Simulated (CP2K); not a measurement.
## NEXAFS of aminoethylene from linear-response TDDFT

Where do the core excitations of aminoethylene lie (C K and N K edges), and which settings decide that?

Method: linear-response TDDFT with core-valence separation, all-electron GAPW, in CP2K 2026.2.

### 1. Starting point

Bond lengths: C1–C2 1.333 Å, C2–N3 1.366 Å, C1–H4 1.084 Å, C1–H5 1.085 Å, C2–H6 1.089 Å, N3–H7 1.017 Å, N3–H8 1.018 Å. Angles: C1–C2–N3 126.2°, C1–C2–H6 120.3°, N3–C2–H6 113.5°, C2–C1–H4 121.7°, C2–C1–H5 120.6°, H4–C1–H5 117.7°, C2–N3–H7 114.1°, C2–N3–H8 113.8°, H7–N3–H8 112.5°.

### 2. Relaxing the start structure

The start structure is a rough guess, built from the bonding pattern.

The input, run.inp:

```
&GLOBAL
  PROJECT mol
  RUN_TYPE GEO_OPT
  PRINT_LEVEL LOW
  PREFERRED_DIAG_LIBRARY SCALAPACK
&END GLOBAL
&MOTION
  &GEO_OPT
    OPTIMIZER BFGS
    MAX_ITER 60
    MAX_FORCE 6.0E-4
    MAX_DR 6.0E-3
    RMS_DR 3.0E-3
  &END GEO_OPT
&END MOTION
&FORCE_EVAL
  &DFT
    BASIS_SET_FILE_NAME BASIS_MOLOPT_UZH
    POTENTIAL_FILE_NAME POTENTIAL_UZH
    CHARGE 0
    &MGRID
      CUTOFF 320
      REL_CUTOFF 40
    &END MGRID
    &SCF
      EPS_SCF 1.0E-6
      MAX_SCF 60
    &END SCF
    &XC
      &XC_FUNCTIONAL PBE
      &END XC_FUNCTIONAL
    &END XC
  &END DFT
  &SUBSYS
    &CELL
      ABC 12 12 12
      PERIODIC XYZ
    &END CELL
    &TOPOLOGY
      &CENTER_COORDINATES
      &END CENTER_COORDINATES
    &END TOPOLOGY
    &COORD
      C     1.141600    0.310500    0.046600
      C     0.035300   -0.428000    0.138400
      N    -1.187300   -0.118200   -0.386200
      H     1.153200    1.257000   -0.481900
      H     2.070400   -0.028700    0.493000
      H     0.054300   -1.382200    0.663300
      H    -1.297200    0.862800   -0.631400
      H    -1.970400   -0.473200    0.158100
    &END COORD
    &KIND C
      BASIS_SET TZV2P-MOLOPT-PBE-GTH-q4
      POTENTIAL GTH-PBE-q4
    &END KIND
    &KIND N
      BASIS_SET TZV2P-MOLOPT-PBE-GTH-q5
      POTENTIAL GTH-PBE-q5
    &END KIND
    &KIND H
      BASIS_SET TZV2P-MOLOPT-PBE-GTH-q1
      POTENTIAL GTH-PBE-q1
    &END KIND
  &END SUBSYS
&END FORCE_EVAL
```

Launch:

```bash
$ OMP_NUM_THREADS=2 cp2k.psmp -i run.inp -o run.out
```

Numbers of over 12 decimals in the logs are rounded to 6 here.

The log of the run:

```text
 [... set-up and first SCF ...]
    15 DIIS/Diag.  0.81E-07    0.8     0.00000012       -24.2750309678 -2.42E-13
  *** SCF run converged in    15 steps ***
  Electronic density on regular grids:        -18.0000000000       -0.0000000000
  Core density on regular grids:               17.9999999988       -0.0000000012
  Total charge density on r-space grids:       -0.0000000012
  Total charge density g-space grids:          -0.0000000012
  Overlap energy of the core charge distribution:               2.1815e-06
[...]
Total charge density on r-space grids:       -0.0000000011
  Total charge density g-space grids:          -0.0000000011
  Overlap energy of the core charge distribution:               1.85825e-06
  Self energy of the core charge distribution:                -58.542460
  Core Hamiltonian energy:                                     18.186192
  Hartree energy:                                              23.873560
  Exchange-correlation energy:                                 -7.793837
  Total energy:                                               -24.276543
 ENERGY| Total FORCE_EVAL ( QS ) energy [hartree]            -24.276543
```

It took 2.5 min on 2 threads of Arm Neoverse V2, shared host; peak memory 0.98 GiB; 4.4 min of CPU time.

The optimisation converged. Bond lengths (Å): C1–C2 1.345, C2–N3 1.394, C–H 1.087 to 1.092, N–H 1.015 to 1.017.

### 3. C K edge, PBEh(45%), aug-cc-pVDZ

One atom of each bonding pattern is excited: C1 (bonded to C and 2 H) and C2 (bonded to C, N and H).

The input, run.inp:

```
&GLOBAL
  PROJECT mol
  RUN_TYPE ENERGY
  PRINT_LEVEL LOW
  PREFERRED_DIAG_LIBRARY SCALAPACK
&END GLOBAL
&FORCE_EVAL
  &DFT
    BASIS_SET_FILE_NAME EMSL_BASIS_SETS
    POTENTIAL_FILE_NAME POTENTIAL
    AUTO_BASIS RI_XAS MEDIUM
    CHARGE 0
    &MGRID
      CUTOFF 300
      REL_CUTOFF 50
      NGRIDS 5
    &END MGRID
    &QS
      METHOD GAPW
    &END QS
    &POISSON
      PERIODIC NONE
      PSOLVER WAVELET
    &END POISSON
    &SCF
      SCF_GUESS ATOMIC
      EPS_SCF 1.0E-07
      MAX_SCF 60
    &END SCF
    &XC
      &XC_FUNCTIONAL
        &HYB_GGA_XC_PBEH
          _BETA 0.45
        &END HYB_GGA_XC_PBEH
      &END XC_FUNCTIONAL
      &HF
        FRACTION 0.45
        &MEMORY
          MAX_MEMORY 4800
        &END MEMORY
      &END HF
    &END XC
    &XAS_TDP
      &DONOR_STATES
        DEFINE_EXCITED BY_INDEX
        ATOM_LIST 1 2
        STATE_TYPES 1s 1s
        N_SEARCH 3
        LOCALIZE
      &END DONOR_STATES
      TAMM_DANCOFF T
      N_EXCITED 30
      GRID C 150 200
      &KERNEL
        RI_REGION 3
        &XC_FUNCTIONAL
          &HYB_GGA_XC_PBEH
            _BETA 0.45
          &END HYB_GGA_XC_PBEH
        &END XC_FUNCTIONAL
        &EXACT_EXCHANGE
          FRACTION 0.45
        &END EXACT_EXCHANGE
      &END KERNEL
    &END XAS_TDP
    &LOCALIZE
    &END LOCALIZE
  &END DFT
  &SUBSYS
    &CELL
      ABC 13 13 13
      PERIODIC NONE
    &END CELL
    &TOPOLOGY
      &CENTER_COORDINATES
      &END CENTER_COORDINATES
    &END TOPOLOGY
    &COORD
      C     1.164923    0.318065    0.057079
      C     0.041968   -0.413275    0.171661
      N    -1.205283   -0.115372   -0.376144
      H     1.178996    1.283111   -0.451043
      H     2.102005   -0.056031    0.460587
      H     0.068000   -1.378089    0.682977
      H    -1.342586    0.849645   -0.665122
      H    -2.008023   -0.488054    0.120006
    &END COORD
    &KIND C
      BASIS_SET aug-cc-pVDZ
      POTENTIAL ALL
    &END KIND
    &KIND N
      BASIS_SET aug-cc-pVDZ
      POTENTIAL ALL
    &END KIND
    &KIND H
      BASIS_SET aug-cc-pVDZ
      POTENTIAL ALL
    &END KIND
  &END SUBSYS
&END FORCE_EVAL
```

The log of the run:

```text
[banner, memory and clock lines left out]
 [... set-up lines ...]
 [... banner ...]
 TOTAL NUMBERS AND MAXIMUM NUMBERS
  Total number of            - Atomic kinds:                                   3
                             - Atoms:                                          8
                             - Shell sets:                                    49
                             - Shells:                                        52
                             - Primitive Cartesian functions:                 86
                             - Cartesian basis functions:                    120
                             - Spherical basis functions:                    114
  Maximum angular momentum of the orbital basis functions:                     2
 SCF PARAMETERS         Density guess:                                    ATOMIC
                        max_scf:                                              60
                        max_scf_history:                                       0
                        max_diis:                                              4
                        eps_scf:                                        1.00E-07
                        eps_scf_history:                                0.00E+00
                        eps_diis:                                       1.00E-01
                        eps_eigval:                                     1.00E-05
                        level_shift [a.u.]:                             0.000000
                        Mixing method:                           DIRECT_P_MIXING
                        No outer SCF
 Extrapolation method: initial_guess
 Number of electrons:                                                         24
 Number of occupied orbitals:                                                 12
 Number of molecular orbitals:                                                12
 Number of orbital functions:                                                114
 Number of independent orbital functions:                                    114
 SCF WAVEFUNCTION OPTIMIZATION
  Step     Update method      Time    Convergence         Total energy    Change
     1 P_Mix/Diag. 0.40E+00    4.8     0.48215645      -134.4550031665 -1.34E+02
     2 P_Mix/Diag. 0.40E+00    1.8     0.22136680      -134.0889903870  3.66E-01
     3 P_Mix/Diag. 0.40E+00    1.9     0.13296744      -133.9369202121  1.52E-01
     4 P_Mix/Diag. 0.40E+00    1.8     0.08056121      -133.8728698130  6.41E-02
     5 DIIS/Diag.  0.64E-02    1.9     0.07668995      -133.8446033361  2.83E-02
     6 DIIS/Diag.  0.17E-02    1.8     0.00076498      -133.8172282790  2.74E-02
     7 DIIS/Diag.  0.13E-02    1.8     0.00269928      -133.8172311341 -2.86E-06
     8 DIIS/Diag.  0.76E-03    1.8     0.00153198      -133.8172365997 -5.47E-06
     9 DIIS/Diag.  0.14E-03    1.9     0.00034369      -133.8172375757 -9.76E-07
    10 DIIS/Diag.  0.32E-04    1.8     0.00001875      -133.8172376312 -5.55E-08
    11 DIIS/Diag.  0.13E-04    1.8     0.00001054      -133.8172376327 -1.43E-09
    12 DIIS/Diag.  0.41E-05    1.9     0.00000419      -133.8172376328 -1.57E-10
    13 DIIS/Diag.  0.25E-05    1.9     0.00000169      -133.8172376328 -1.91E-11
    14 DIIS/Diag.  0.74E-06    1.9     0.00000038      -133.8172376329 -5.68E-12
    15 DIIS/Diag.  0.43E-06    1.9     0.00000023      -133.8172376329 -6.82E-13
    16 DIIS/Diag.  0.17E-06    1.8     0.00000012      -133.8172376329 -5.68E-14
    17 DIIS/Diag.  0.62E-07    1.9     0.00000001      -133.8172376329  2.84E-14
  *** SCF run converged in    17 steps ***
  Electronic density on regular grids:        -18.3631772675        5.6368227325
  Core density on regular grids:               24.0000000000       -0.0000000000
  Hard and soft densities (Lebedev):         -122.2003264424     -116.5635035606
  Total Rho_soft + Rho1_hard - Rho1_soft      -24.0000001493
  Total charge density (r-space):              -0.0000001493
  Total Rho_soft + Rho0_soft (g-space):        -0.0000001879
  Overlap energy of the core charge distribution:               6.73866e-06
  Self energy of the core charge distribution:               -113.077440
  Core Hamiltonian energy:                                    -19.588159
  Hartree energy:                                              43.005753
  Exchange-correlation energy:                                 -4.732654
  Hartree-Fock Exchange energy:                                -8.418531
  GAPW| Exc from hard and soft atomic rho1:                    -6.292800
  GAPW| local Eh = 1 center integrals:                        -24.713414
  Total energy:                                              -133.817238
  !===========================================================================!
  !                              XAS TDP                                      !
  !    Starting TDDFPT driven X-rays absorption spectroscopy calculations     !
  !===========================================================================!
  # Create and initialize the XAS_TDP environment
 LOCALIZE| The spread relative to a set of orbitals is computed
 LOCALIZE| Orbitals to be localized: Those with index between          1 and        3
 LOCALIZE| Spread defined by the Berry phase operator
 LOCALIZE| Optimal unitary transformation generated by Jacobi algorithm
  XAS_TDP| Reference calculation: Restricted Closed-Shell Kohn-Sham
  XAS_TDP| Tamm-Dancoff Approximation (TDA): On
  XAS_TDP| Transition Dipole Representation: VELOCITY
  XAS_TDP| EPS_PGF_XAS: 1.0E-05 (= EPS_PGF_ORB)
  XAS_TDP| EPS_FILTER: 1.0E-10
  XAS_TDP| Radial Grid(s) Info: Kind,  na,  nr
                                   C, 150, 200
  XAS_TDP| RI Region's Radius:  3.00 Ang
  XAS_TDP| XC Kernel Functional(s) used for the kernel:
 [... set-up lines ...]
  XAS_TDP| Exact Exchange Kernel: Yes
  EXACT_EXCHANGE| Scale: 0.450
  EXACT_EXCHANGE| Potential : Coulomb
  EXACT_EXCHANGE| EPS_SCREENING: 1.0E-08
  XAS_TDP| Overlap matrix occupation:  1.00
  # Localizing core orbitals for better identification
    Spread Functional     sum_in -w_i ln(|z_in|^2)    sum_in w_i(1-|z_in|^2)
                          sum_in w_i(1-|z_in|^2)/n
    Initial Spread (Berry) :                 0.2686177998        0.2683500687
                                             0.0894500229
    Localization by iterative Jacobi rotation
    Localization  for spin   1 converged in      1 iterations
    Spread Functional     sum_in -w_i ln(|z_in|^2)    sum_in w_i(1-|z_in|^2)
                          sum_in w_i(1-|z_in|^2)/n
    Total Spread (Berry) :                   0.2677591883        0.2674933053
                                             0.0891644351
  # Diagonalize localized MOs wrt the KS matrix in the subspace of each excited
    atom for better donor state identification.
  # Assign the relevant subset of the    3  lowest energy MOs to excited atoms
                    Associated    Associated        Distance to   MO spread (Ang^2)
  Spin  MO index    atom index     atom kind    MO center (Ang)   -w_i ln(|z_ij|^2)
     1         2             2             C          7.443E-05           2.756E-02
     1         3             1             C          1.163E-05           2.757E-02
  # Integrating the xc kernel on the atomic grids ...
      Excited atom, natoms in RI_REGION:
                 1                    7
                 2                    8
  # Computing the RI 3-center Coulomb integrals ...
  # Computing the RI 3-center Exchange integrals for batch    1(/   1) of 2 atoms of kind: C
  # Start of calculations for donor state of type 1s for atom   1 of kind C
    The following localized MO(s) have been associated with the donor state(s)
    based on the overlap with the components of a minimal STO basis:
                                             Spin   MO index     overlap(sum)
                                                1          3          0.99063
    The next best overlap for spin 1 is 0.00000 for MO with index    1
    Mulliken population analysis retricted to the associated MO(s) yields:
                                                  Spin  MO index     charge
                                                     1         3      0.990
    Calculations done:
    First singlet XAS excitation energy (eV):                281.455391
  # Start of calculations for donor state of type 1s for atom   2 of kind C
    The following localized MO(s) have been associated with the donor state(s)
    based on the overlap with the components of a minimal STO basis:
                                             Spin   MO index     overlap(sum)
                                                1          2          0.99096
    The next best overlap for spin 1 is 0.00000 for MO with index    1
    Mulliken population analysis retricted to the associated MO(s) yields:
                                                  Spin  MO index     charge
                                                     1         2      0.991
    Calculations done:
    First singlet XAS excitation energy (eV):                282.358564
  !===========================================================================!
  !     End of TDDFPT driven X-rays absorption spectroscopy calculations      !
  !===========================================================================!
 ENERGY| Total FORCE_EVAL ( QS ) energy [hartree]           -133.817238
```

It took 43 s on 2 threads; peak memory 1.3 GiB.

114 basis functions. The leading line of an atom is its first one with 35 % of the strongest within 2.5 eV of its lowest line over the strength cut. The first lines with a strength over 0.0015, states within 0.01 eV together:

| atom | energy (eV) | states | strength, one atom |
| --- | --- | --- | --- |
| C1 (bonded to C and 2 H) | 281.45 | 1 | 0.0417 |
|  | 283.36 | 1 | 0.0039 |
|  | 283.80 | 1 | 0.0130 |
|  | 284.07 | 1 | 0.0022 |
|  | 284.91 | 1 | 0.0056 |
|  | 284.99 | 1 | 0.0064 |
|  | 285.13 | 1 | 0.0015 |
| C2 (bonded to C, N and H) | 282.36 | 1 | 0.0609 |
|  | 284.73 | 1 | 0.0125 |
|  | 285.50 | 1 | 0.0034 |
|  | 286.65 | 1 | 0.0016 |
|  | 286.79 | 1 | 0.0024 |
|  | 287.32 | 1 | 0.0097 |
|  | 287.46 | 1 | 0.0025 |

On this uncorrected scale the thresholds (GW2X ionisation energy less its shift, from the run below) lie at C1 285.1 and C2 286.8 eV; lines above them are discretised continuum.

Broadened with Gaussians of full width 0.5 eV, alike atoms added (oscillator strength per eV; rows of zeros left out):

| E (eV) | sum | C1 | C2 |
| --- | --- | --- | --- |
| 281.00 | 0.008 | 0.008 | 0.000 |
| 281.25 | 0.049 | 0.049 | 0.000 |
| 281.50 | 0.077 | 0.077 | 0.000 |
| 281.75 | 0.032 | 0.030 | 0.002 |
| 282.00 | 0.030 | 0.003 | 0.027 |
| 282.25 | 0.100 | 0.000 | 0.100 |
| 282.50 | 0.092 | 0.000 | 0.092 |
| 282.75 | 0.021 | 0.000 | 0.021 |
| 283.00 | 0.003 | 0.002 | 0.001 |
| 283.25 | 0.007 | 0.007 | 0.000 |
| 283.50 | 0.015 | 0.015 | 0.000 |
| 283.75 | 0.026 | 0.026 | 0.000 |
| 284.00 | 0.020 | 0.020 | 0.000 |
| 284.25 | 0.008 | 0.006 | 0.002 |
| 284.50 | 0.016 | 0.003 | 0.013 |
| 284.75 | 0.038 | 0.015 | 0.023 |
| 285.00 | 0.035 | 0.024 | 0.011 |
| 285.25 | 0.016 | 0.011 | 0.004 |
| 285.50 | 0.011 | 0.004 | 0.007 |
| 285.75 | 0.017 | 0.013 | 0.004 |
| 286.00 | 0.027 | 0.025 | 0.002 |
| 286.25 | 0.029 | 0.028 | 0.001 |
| 286.50 | 0.028 | 0.023 | 0.005 |
| 286.75 | 0.020 | 0.010 | 0.009 |
| 287.00 | 0.015 | 0.003 | 0.012 |
| 287.25 | 0.029 | 0.007 | 0.021 |
| 287.50 | 0.027 | 0.010 | 0.017 |
| 287.75 | 0.011 | 0.005 | 0.006 |
| 288.00 | 0.011 | 0.001 | 0.009 |
| 288.25 | 0.019 | 0.001 | 0.018 |
| 288.50 | 0.018 | 0.002 | 0.016 |
| 288.75 | 0.018 | 0.002 | 0.017 |
| 289.00 | 0.019 | 0.003 | 0.016 |
| 289.25 | 0.011 | 0.003 | 0.007 |
| 289.50 | 0.007 | 0.001 | 0.006 |
| 289.75 | 0.009 | 0.001 | 0.008 |
| 290.00 | 0.017 | 0.005 | 0.012 |
| 290.25 | 0.021 | 0.008 | 0.013 |
| 290.50 | 0.016 | 0.008 | 0.007 |
| 290.75 | 0.010 | 0.004 | 0.006 |
| 291.00 | 0.014 | 0.007 | 0.007 |
| 291.25 | 0.020 | 0.013 | 0.007 |
| 291.50 | 0.026 | 0.023 | 0.003 |
| 291.75 | 0.029 | 0.028 | 0.001 |
| 292.00 | 0.021 | 0.020 | 0.000 |
| 292.25 | 0.027 | 0.023 | 0.004 |
| 292.50 | 0.056 | 0.043 | 0.013 |
| 292.75 | 0.043 | 0.027 | 0.016 |
| 293.00 | 0.039 | 0.009 | 0.030 |
| 293.25 | 0.065 | 0.017 | 0.049 |

### 4. GW2X correction, C K edge

Changed: GW2X switched on. The orbitals of the earlier run with this functional and basis are copied in, so most of the SCF is skipped.

Changes to run.inp since step 3:

```diff
@@ -25,3 +25,3 @@
     &SCF
-      SCF_GUESS ATOMIC
+      SCF_GUESS RESTART
       EPS_SCF 1.0E-07
@@ -64,2 +64,4 @@
       &END KERNEL
+      &GW2X
+      &END GW2X
     &END XAS_TDP
```

The log of the run:

```text
 [... SCF ...]
 Total energy:                                              -133.817238
 [...]
  # Start of calculations for donor state of type 1s for atom   1 of kind C
    The following localized MO(s) have been associated with the donor state(s)
    based on the overlap with the components of a minimal STO basis:
                                             Spin   MO index     overlap(sum)
                                                1          3          0.99063
    The next best overlap for spin 1 is 0.00000 for MO with index    1
    Mulliken population analysis retricted to the associated MO(s) yields:
                                                  Spin  MO index     charge
                                                     1         3      0.990
    - GW2X correction for donor MO with spin  1 and MO index    3:
                             iteration                convergence (eV)
                                     1                       11.097179
                                     2                        1.996314
                                     3                        0.025775
                                     4                        0.000004
      Final GW2X shift for this donor MO (eV):   5.980621
    Calculations done:
    First singlet XAS excitation energy (eV):                287.436012
    Ionization potentials for XPS (GW2X):                    291.125708
  # Start of calculations for donor state of type 1s for atom   2 of kind C
    The following localized MO(s) have been associated with the donor state(s)
    based on the overlap with the components of a minimal STO basis:
                                             Spin   MO index     overlap(sum)
                                                1          2          0.99096
    The next best overlap for spin 1 is 0.00000 for MO with index    1
    Mulliken population analysis retricted to the associated MO(s) yields:
                                                  Spin  MO index     charge
                                                     1         2      0.991
    - GW2X correction for donor MO with spin  1 and MO index    2:
                             iteration                convergence (eV)
                                     1                       11.120682
                                     2                        1.762089
                                     3                        0.018424
                                     4                        0.000002
      Final GW2X shift for this donor MO (eV):   6.196667
    Calculations done:
    First singlet XAS excitation energy (eV):                288.555231
    Ionization potentials for XPS (GW2X):                    293.043992
  !===========================================================================!
  !     End of TDDFPT driven X-rays absorption spectroscopy calculations      !
  !===========================================================================!
 ENERGY| Total FORCE_EVAL ( QS ) energy [hartree]           -133.081100
```

It took 14 s on 2 threads; peak memory 1.3 GiB.

The closing ENERGY line (-133.081 Ha) differs from the SCF total energy (-133.817 Ha); it is printed after the GW2X step and isn't used here.

Against PBEh(45%) in aug-cc-pVDZ, the leading lines move by +5.99 eV (C1, to 287.44) and +6.20 eV (C2, to 288.56).

| atom | GW2X shift (eV) | core ionisation energy (eV) | leading line (eV) | term value (eV) |
| --- | --- | --- | --- | --- |
| C1 | 5.98 | 291.13 | 287.44 | 3.69 |
| C2 | 6.20 | 293.04 | 288.56 | 4.48 |

(Continued in part 2 of 3.)

[Banner, clock and machine lines of the logs are left out without a mark of their own.]

[Logs are printed without paths, hosts, clocks, repeated set-up lines and the standing remarks that a program may print on its own settings, such as how far it seeks lower states.]

[Hosts, paths, dates, database ids (printed as entryN), source tags and the programs' standing remarks are cut or masked in the printed files.]
